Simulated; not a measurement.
# Calculated records

```xyz
6
Lattice="4.251 0.000 0.000 0.000 4.251 0.000 0.000 0.000 6.913" Properties=species:S:1:pos:R:3 pbc="T T T" subject="Na2Li2TeS (built on the sites of a database entry of NaLiS): the cell at rest" method="DFT PBEsol, scalar-relativistic, plane waves, norm-conserving pseudopotentials" program="unnamed code" settings_of_one_run="cutoff 1197.3 eV, 8×8×4 k-mesh, fixed occupations" cost="4 runs, 2.5 min in all on 8 threads of Arm Neoverse N1, shared host (the runs of this entry)" notes="The structure was built from a prototype and need not be the compound’s stable phase. Spin-orbit coupling is left out, which can matter for the heavy elements here. The starting cell was built on a prototype and not taken from a measurement, so the phase need not exist." space_group_after_relaxation_within_0p01_a="P4mm" lattice_constant_a="4.251 Å" lattice_constant_b="4.251 Å" lattice_constant_c="6.913 Å" volume_per_atom="20.8 Å³" gap_on_the_k_mesh="1.92 eV"
Na    2.126    0.000    4.596
Na    0.000    2.126    2.556
Li    2.126    2.126   -0.152
Li    0.000    0.000   -0.152
Te    2.126    0.000    1.554
S     0.000    2.126    5.425
```

[Logs are printed without paths, hosts, clocks, repeated set-up lines and the standing remarks that a program may print on its own settings, such as how far it seeks lower states.]

[Hosts, paths, dates, database ids (printed as entryN), source tags and the programs' standing remarks are cut or masked in the printed files.]
